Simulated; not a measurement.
# CdH2Se2 (built on the sites of a database entry of CdH2O2): phonon inputs changed

Which inputs matter for the phonons of CdH2Se2 (built on the sites of a database entry of CdH2O2), and which break the run?

Main program and level: unnamed code; DFT PBEsol, scalar-relativistic, plane waves, PAW.

Report form: the programs' logs are mostly left out.

The structure was built from a prototype and need not be the compound's stable phase.

### 1. Set-up

The structure is trigonal, space group P-3m1 (No. 164). Conventional cell: a = 4.323 Å, b = 4.323 Å, c = 5.900 Å, α = 90.00°, β = 90.00°, γ = 120.00°. Nearest to Cd lie 6 Se at 2.81 Å. Nearest to H lie 1 Se at 1.49 Å. Nearest to Se lie 1 H at 1.49 Å and 3 Cd at 2.81 Å. Farther neighbours and most contacts between anions are not listed.

### 2. Zone-centre response

The cell comes from relaxations at this level that are not shown. The zone centre comes first: it holds the modes that light can see, as far as symmetry allows. The response to a homogeneous field gives the Born charges and the dielectric tensor, and its change with displacement the Raman tensors.

The input, input.yaml:

```yaml
crystal:
  lattice:
    - [4.3232027575, 3.0369e-06, 0.0]
    - [-2.1616040088, 3.7440018952, 0.0]
    - [0.0, 0.0, 5.8999750515]
  atoms:
    - { symbol: Cd, position: [0.0, 0.0, 0.0] }
    - { symbol: H, position: [0.6666666667, 0.3333333333, 0.5300719046] }
    - { symbol: H, position: [0.3333333333, 0.6666666667, 0.4699280954] }
    - { symbol: Se, position: [0.6666666667, 0.3333333333, 0.7823062415] }
    - { symbol: Se, position: [0.3333333333, 0.6666666667, 0.2176937585] }
kpoints:
  mp_grid: { grid: [6, 6, 4] }
hamiltonian:
  xc: pbesol
scf:
  occupations: { method: fixed }
output:
  eigenvalues: true
phonons:
  method: dfpt
  dielectric: true
  rigid_motions: translations
  raman: true
```

On the command line:

```
dft run input.yaml --threads 8 --pin off --max-ram 14336MiB --backend cpu --events-out ev --progress --plain --runs-dir out
```

Run time: 2.1 min. Hardware: 8 threads of AMD EPYC 9R45, shared host; peak memory 3.5 GiB.

Numbers from this step:

- gap on the k-mesh: 0.9216 eV
- volume per atom: 19.10 Å³
- sum-rule residual before enforcement: 3.36e-5 eV/Å²
- miss of the charge sum rule: 0.01095 e
- estimated error of the dielectric tensor: 0.02395
- estimated error of the Born charges: 0.02596 e
- point group: -3m
- highest optical mode at the zone centre (no LO-TO term): 2241 cm⁻¹
- lowest optical zone-centre mode: 45.62 cm⁻¹
- mean high-frequency dielectric constant: 6.259
- largest Born charge (third of the trace): 2.575 e
- mean static dielectric constant: 28.84
- top of the zone-centre spectrum with the field: 2241 cm⁻¹

Without the LO-TO term. Patterns of degenerate modes are one choice out of their space. The modes at Γ (shares of kinetic energy by element, %):

```tsv
mode	frequency (cm⁻¹)	symmetry	Cd %	H %	Se %
1	0.0	acoustic	41	1	58
2	0.0	acoustic	41	1	58
3	0.0	acoustic	41	1	58
4	45.6	Eu	41	36	22
5	45.6	Eu	41	36	22
6	89.3	Eg	0	2	98
7	89.3	Eg	0	2	98
8	114.9	A2u	59	0	41
9	144.3	A1g	0	1	99
10	213.1	Eu	18	63	20
11	213.1	Eu	18	63	20
12	427.1	Eg	0	98	2
13	427.1	Eg	0	98	2
14	2238.6	A2u	0	99	1
15	2241.3	A1g	0	99	1
```

Displacements in mode 4 (45.6 cm⁻¹), the largest set to 1:
```
Cd1 -0.03  0.14  0.00
H2   0.20 -1.00  0.00
H3   0.20 -1.00  0.00
Se4  0.02 -0.09  0.00
Se5  0.02 -0.09  0.00
```

Displacements in mode 15 (2241.3 cm⁻¹), the largest set to 1:
```
Cd1  0.00  0.00  0.00
H2   0.00  0.00  1.00
H3   0.00  0.00 -1.00
Se4  0.00  0.00 -0.01
Se5  0.00  0.00  0.01
```

Before it was imposed, the acoustic sum rule was missed by 3.4e-5 eV/Å² and the charge sum rule by 0.011 e. Small misses are needed for a sound result but don't prove that mesh and cutoff are converged. The lowest optical mode is real, 45.6 cm⁻¹.

The log warns of the k mesh: “the force constants stand on the 6×6×4 k-mesh, whose period is 9.99 times the interband length at k = (0.0000, 0.0000, 0.0000), direct gap 1.625 eV, under 14: take them and everything formed from them as unconverged”.

### 3. Response at finite wavevector

Stability and thermal properties need the whole zone. Linear response on a 3×3×2 q mesh gives force constants as far as a supercell of that size would, and the tensors from the zone-centre run are typed in so that the long-range dipole term is interpolated apart.

input.yaml, the sections that differ from step 2:

```yaml
phonons:
  method: dfpt
  qmesh: [3, 3, 2]
  temperatures: { t_max: 1000, t_step: 50 }
  qpath:
    path:
      - [[0.0, 0.0, 0.0], [0.5, 0.0, 0.0], [0.33333333, 0.33333333, 0.0], [0.0, 0.0, 0.0], [0.0, 0.0, 0.5], [0.5, 0.0, 0.5], [0.33333333, 0.33333333, 0.5], [0.0, 0.0, 0.5]]
      - [[0.5, 0.0, 0.5], [0.5, 0.0, 0.0]]
      - [[0.33333333, 0.33333333, 0.5], [0.33333333, 0.33333333, 0.0]]
    npoints: 10
  non_analytic_term:
    high_frequency_dielectric_tensor: [[6.8052, 0.0, 0.0], [0.0, 6.8052, 0.0], [0.0, 0.0, 5.1666]]
    born_effective_charges:
      - { species: Cd, tensor: [[2.9917, 0.0, 0.0], [0.0, 2.9917, 0.0], [0.0, 0.0, 1.7419]] }
      - { species: H, tensor: [[-0.0907, 0.0, 0.0], [0.0, -0.0907, 0.0], [0.0, 0.0, 0.1235]] }
      - { species: H, tensor: [[-0.0907, 0.0, 0.0], [0.0, -0.0907, 0.0], [0.0, 0.0, 0.1235]] }
      - { species: Se, tensor: [[-1.4052, 0.0, 0.0], [0.0, -1.4052, 0.0], [0.0, 0.0, -0.9944]] }
      - { species: Se, tensor: [[-1.4052, 0.0, 0.0], [0.0, -1.4052, 0.0], [0.0, 0.0, -0.9944]] }
    source: "zone-centre run at this cell"
# crystal, kpoints, hamiltonian, scf, output: as in step 2
```

Elapsed: 69 s, on 8 threads; peak memory 1.4 GiB; 8.4 min of CPU time.

This step gave:

| Item | Value |
| --- | --- |
| sum-rule residual before enforcement | 1.95e-5 eV/Å² |
| lowest frequency on the path | -134.5 cm⁻¹ |
| highest frequency on the path or at a solved wavevector | 2250 cm⁻¹ |
| lowest optical zone-centre mode | 45.63 cm⁻¹ |
| lowest mode on the q mesh (acoustic modes at Γ apart) | -128.7 cm⁻¹ |

Frequencies (cm⁻¹) solved at each irreducible wavevector; negative means imaginary. Frequencies by wavevector, by row:

```tsv
q in reciprocal lattice units	star	mode 1	mode 2	mode 3	mode 4	mode 13	mode 14	mode 15
0 0 0	1	0	0	0	45.6	427.1	2239	2241
0 0 -0.5	1	20.4	20.4	32.9	83.1	368.2	2229	2250
0 0.3333 0	6	-113.8	19	24.3	48.1	469	2236	2239
0 0.3333 -0.5	6	11	24.1	59.2	80.2	420.4	2230	2243
0.3333 0.3333 0	2	-128.7	21.3	44.1	44.1	515.9	2237	2237
0.3333 0.3333 -0.5	2	8.7	37.9	37.9	87.7	396.8	2235	2235
```

Symmetry leaves 6 wavevectors to solve. The lowest mode among them, the acoustic zeros apart, lies at q = (0.333, 0.333, 0) and is imaginary, 128.7i cm⁻¹, so the energy falls along it. Between them the interpolated path dips to 134i cm⁻¹.

### 4. Test: finite displacements in a 5×5×3 supercell

The change under test: finite displacements in a 5×5×3 supercell. Against the base run the input also has no typed dielectric and Born tensors and a cap on SCF iterations.

input.yaml, the sections that differ from step 3:

```yaml
scf:
  occupations: { method: fixed }
  max_iter: 70
phonons:
  method: fd
  supercell: [5, 5, 3]
  temperatures: { t_max: 1000, t_step: 50 }
  qpath:
    path:
      - [[0.0, 0.0, 0.0], [0.5, 0.0, 0.0], [0.33333333, 0.33333333, 0.0], [0.0, 0.0, 0.0], [0.0, 0.0, 0.5], [0.5, 0.0, 0.5], [0.33333333, 0.33333333, 0.5], [0.0, 0.0, 0.5]]
      - [[0.5, 0.0, 0.5], [0.5, 0.0, 0.0]]
      - [[0.33333333, 0.33333333, 0.5], [0.33333333, 0.33333333, 0.0]]
    npoints: 10
# crystal, kpoints, hamiltonian, output: as in step 3
```

It took 0.02 s on 8 threads; peak memory 0.041 GiB.

The program refused the input before any cycle.

The program's message: “Error: 3 input errors — fix all and re-run
  1. invalid value for `phonons.supercell`: axis 0: the count 5 must divide kpoints.mp_grid.grid dimension 6 — the displaced supercells solve the k-mesh fold …”

The fault put into the input: a supercell that doesn't divide the k mesh.

### 5. Test: listed wavevectors

The change under test: listed wavevectors. Wavevectors can be solved one by one, with no interpolation. Against the base run the input also has no typed dielectric and Born tensors.

input.yaml, the sections that differ from step 4:

```yaml
scf:
  occupations: { method: fixed }
phonons:
  method: dfpt
  qpoints: [[0.5, 0, 0], [0.5, 0.5, 0], [0.25, 0, 0]]
# crystal, kpoints, hamiltonian, output: as in step 4
```

Wall time 43 s (8 threads); peak memory 1.5 GiB; 5.3 min of CPU time.

Numbers from this step:

```yaml
sum_rule_residual_before_enforcement: 9.41e-6 eV/Å²
```

Frequencies (cm⁻¹) solved at each listed wavevector; negative means imaginary. Points related by symmetry give equal rows. Frequencies by wavevector, by row:

```tsv
q in reciprocal lattice units	mode 1	mode 2	mode 3	mode 4	mode 13	mode 14	mode 15
0.5 0 0	-135.7	-27.3	26.2	54.4	481.2	2237	2238
0.5 0.5 0	-135.7	-27.3	26.2	54.4	481.2	2237	2238
0.25 0 0	-86.9	21.8	25.2	43.5	456.5	2236	2240
```

Solved one by one, the lowest modes are -135.7 cm⁻¹ at q = (0.5, 0, 0), -135.7 cm⁻¹ at q = (0.5, 0.5, 0) and -86.9 cm⁻¹ at q = (0.25, 0, 0).

### 6. What came out

- highest optical mode at the zone centre (no LO-TO term), base: 2241 cm⁻¹
- lowest optical zone-centre mode, base: 45.6 cm⁻¹

With finite displacements in a 5×5×3 supercell the run was refused at the start: a supercell that doesn't divide the k mesh. Solved one by one, the lowest modes are -135.7 cm⁻¹ at q = (0.5, 0, 0), -135.7 cm⁻¹ at q = (0.5, 0.5, 0) and -86.9 cm⁻¹ at q = (0.25, 0, 0). The base run itself has imaginary modes: it ran to its end, but the structure is not a minimum. With the field response the log warns that the k mesh is coarse for the force constants too, so the frequencies may not be converged. The program warns that the interpolation holds no quadrupole term, so branches close to Γ can be off in this crystal. The starting cell was built on a prototype and not taken from a measurement, so the phase need not exist. These are harmonic frequencies at zero temperature: anharmonic shifts, linewidths and thermal expansion are left out.

[Logs are printed without paths, hosts, clocks, repeated set-up lines and the standing remarks that a program may print on its own settings, such as how far it seeks lower states.]

[Hosts, paths, dates, database ids (printed as entryN), source tags and the programs' standing remarks are cut or masked in the printed files.]
